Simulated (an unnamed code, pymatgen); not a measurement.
# Diffraction from Ca₂ScP₂ with Sc on site 1 exchanged with Ca on site 2

Space group P-3m1 (no. 164), a = 4.0014 Å, c = 9.8028 Å.

```
site  atom    x    y       z
  1a    Sc    0    0       0
  2d    Ca  1/3  2/3  0.3044
  2d     P  1/3  2/3  0.8512
```

A made-up structure: cell and coordinates come from a PBE relaxation of a made-up starting structure.

The pattern is calculated, not measured: kinematic powder X-ray diffraction, neutral independent atoms without anomalous dispersion, Lorentz-polarisation factor of an unpolarised beam without monochromator (pymatgen; isotropic B of 1.07 Å² (Sc), 1.33 Å² (Ca) and 1.59 Å² (P)). In this Laue class inequivalent planes fall at the same angle; a line is named by one strong member, which may differ between radiations.

Radiation: X-rays of λ = 0.8266 Å; lines of intensity 0.1 or more. Sites are counted in the order of the table. The series: Sc on site 1 exchanged with Ca on site 2. At x = 0.5 the mixed sites hold 0.5 Sc, 0.5 Ca (multiplicity 1); 0.75 Ca, 0.25 Sc (multiplicity 2), and the other members scale with x.

The cell is held, so positions stay and only intensities move (strongest line of each pattern = 100).

```csv
2θ (°),hkl,x = 0,0.08,0.15,0.5
4.83,001,62.8,62.3,61.8,59.3
9.67,002,6.6,6.7,6.9,7.4
13.70,100,4.2,4.3,4.4,4.8
14.53,003,5.1,5.1,5.1,5.1
14.54,011,20.7,20.6,20.6,20.4
16.80,102,100.0,100.0,100.0,100.0
20.02,103,15.6,15.5,15.5,15.3
23.84,014,27.6,27.6,27.6,27.7
23.84,110,35.5,35.5,35.5,35.5
24.34,005,0.5,0.5,0.5,0.6
24.34,111,5.1,5.1,5.0,4.7
25.79,112,2.1,2.2,2.2,2.5
27.60,200,0.4,0.4,0.4,0.5
28.03,015,10.7,10.7,10.7,10.5
28.04,113,4.1,4.1,4.1,4.1
28.04,201,2.8,2.8,2.8,2.7
29.31,006,2.7,2.7,2.7,2.7
29.31,022,15.9,15.9,15.9,15.9
```

Among lines that reach an intensity of 2 and stay in both lists, at x = 0.5 112 rises most in proportion (2.1 to 2.5) and 111 falls most (5.1 to 4.7). Each list is scaled to its own strongest line, so a change of that line moves all others; ratios of lines are what counts.

The contrast between Sc and Ca is 1 electrons for X-rays and 7.59 fm for neutrons (12.29 and 4.7 fm).

The same ends with neutrons of λ = 1.594 Å (no thermal factor), 2θ from 10° to 80°, the lines of either list (24 at most); a dash means under 0.1:

| 2θ (°) | hkl | x = 0 | 0.5 |
| --- | --- | --- | --- |
| 18.72 | 002 | 0.4 | 2.3 |
| 26.59 | 100 | 0.9 | 1.6 |
| 28.23 | 003 | 5.1 | 4.7 |
| 28.24 | 101 | 31.6 | 19.9 |
| 32.72 | 102 | 100.0 | 100.0 |
| 37.96 | 004 | 0.8 | 0.2 |
| 39.17 | 103 | 32.8 | 20.9 |
| 46.95 | 014 | 43.9 | 43.1 |
| 46.95 | 110 | 54.5 | 56.1 |
| 47.97 | 005 | 0.1 | 0.4 |
| 47.98 | 111 | 23.9 | 11.0 |
| 50.97 | 112 | 0.4 | 2.2 |
| 54.77 | 200 | 0.2 | 0.5 |
| 55.69 | 015 | 28.5 | 23.7 |
| 55.69 | 113 | 9.1 | 8.4 |
| 55.69 | 201 | 9.4 | 6.0 |
| 58.40 | 006 | 7.6 | 6.6 |
| 58.40 | 022 | 36.6 | 36.6 |
| 61.90 | 114 | 2.2 | 0.5 |
| 62.75 | 023 | 15.0 | 9.5 |
| 65.28 | 106 | 2.5 | 1.5 |
| 68.57 | 204 | 24.3 | 23.9 |
| 69.38 | 007 | 8.0 | 7.5 |
| 69.38 | 115 | 0.4 | 1.5 |

Wall times in the study that this comes from, which may hold more runs than are used here (Ca2ScP2), all on 4 threads of Intel Xeon Platinum 8375C at 2.90GHz (Ice Lake), shared host:

| program | run | level | atoms | k-mesh | cutoff | runs | wall time |
| --- | --- | --- | --- | --- | --- | --- | --- |
| pymatgen | X-ray powder pattern | – | – | – | – | 5 | 1.1 s each |
| pymatgen | neutron powder pattern | – | – | – | – | 2 | 1.1 s each |
| unnamed code | cell relaxation | PBE | 5 | 7×7×4 | 420 eV | 1 | 23 s |

[Logs are printed without paths, hosts, clocks, repeated set-up lines and the standing remarks that a program may print on its own settings, such as how far it seeks lower states.]

[A formula made up here can match a known compound.]
